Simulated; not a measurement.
### Simulated STM of Cr monolayer on Al(100), started ferromagnetic

The cell holds 10 atoms: 8 Al and 2 Cr. Cell: a = 4.050 Å, b = 4.050 Å, c = 25.100 Å, α = 90.0°, β = 90.0°, γ = 90.0°. Vacuum lies along c.

```xyz
10
Lattice="4.0500 0.0000 0.0000 0.0000 4.0500 0.0000 0.0000 0.0000 25.1000" Properties=species:S:1:pos:R:3
Al    0.0000    0.0000    8.5000
Al    2.0250    2.0250    8.5000
Al    0.0000    2.0250   10.5250
Al    2.0250    0.0000   10.5250
Al    0.0000    0.0000   12.5969
Al    2.0250    2.0250   12.5969
Al    0.0000    2.0250   14.7019
Al    2.0250    0.0000   14.7019
Cr    0.0000    0.0000   16.4256
Cr    2.0250    2.0250   16.4256
```

| Quantity | Value |
| --- | --- |
| method | plane-wave DFT, PBE, built-in PAW; Tersoff-Hamann images (and 1 further level or step) |
| program | unnamed code |
| settings of one run | cutoff 420 eV, 16×16×1 k-mesh, smearing width 0.05 eV, collinear spin, surface Cr monolayer on Al(100), started ferromagnetic, biases (-0.1, -0.5, -1, 0.1, 0.5, 1) V, heights (3, 4.5) Å, starting moments 0 0 0 0 0 0 0 0 3 3 μB |
| cost | 4 runs, 24 min in all on 2 threads of Arm Neoverse N1, shared host (the runs of this entry) |
| notes | In doubt: warnings of the run leave room for a lower electronic state, so energies may not be the lowest and differences between runs may mislead. The run is spin-polarised, with a total moment of 7.63 μB a cell (absolute 8.07). The program’s warnings: other magnetic order and xc potential rough in thin density. Windows of 0.1 eV or less hold few states of the mesh, so their images are sensitive to sampling. The in-plane cell was held at the value typed in, not relaxed. The program flags that a lower electronic or magnetic state may exist in some of these runs, so differences between them are in doubt. |
| work function | 3.91 eV |
| filled states, sample bias -0.1 V, setpoint the mean density at 3 Å | corrugation 0.064 Å, highest over Cr |
| filled states, sample bias -0.1 V, setpoint the mean density at 4.5 Å | corrugation 0.011 Å, highest over Cr |
| filled states, sample bias -0.5 V, setpoint the mean density at 3 Å | corrugation 0.035 Å, highest over Cr |
| filled states, sample bias -0.5 V, setpoint the mean density at 4.5 Å | corrugation 0.0058 Å, too flat to name a site |
| filled states, sample bias -1 V, setpoint the mean density at 3 Å | corrugation 0.087 Å, highest over Cr |
| filled states, sample bias -1 V, setpoint the mean density at 4.5 Å | corrugation 0.018 Å, highest over Cr |
| empty states, sample bias +0.1 V, setpoint the mean density at 3 Å | corrugation 0.086 Å, highest over Cr |
| empty states, sample bias +0.1 V, setpoint the mean density at 4.5 Å | corrugation 0.020 Å, highest over Cr |
| empty states, sample bias +0.5 V, setpoint the mean density at 3 Å | corrugation 0.053 Å, highest over Cr |
| empty states, sample bias +0.5 V, setpoint the mean density at 4.5 Å | corrugation 0.013 Å, highest over Cr |
| empty states, sample bias +1 V, setpoint the mean density at 3 Å | corrugation 0.0038 Å, too flat to name a site |
| empty states, sample bias +1 V, setpoint the mean density at 4.5 Å | corrugation 0.0046 Å, too flat to name a site |

The bright spots lie over Cr in the filled states and over Cr in the empty states, with corrugations from 0.0038 to 0.087 Å. Between 3 and 5 Å the density falls as exp(−2κz) with κ from 0.92 to 1.05 Å⁻¹, so the current drops by a factor of 6.3 to 8.2 per ångström.

[Logs are printed without paths, hosts, clocks, repeated set-up lines and the standing remarks that a program may print on its own settings, such as how far it seeks lower states.]

[Hosts, paths, dates, database ids (printed as entryN), source tags and the programs' standing remarks are cut or masked in the printed files.]
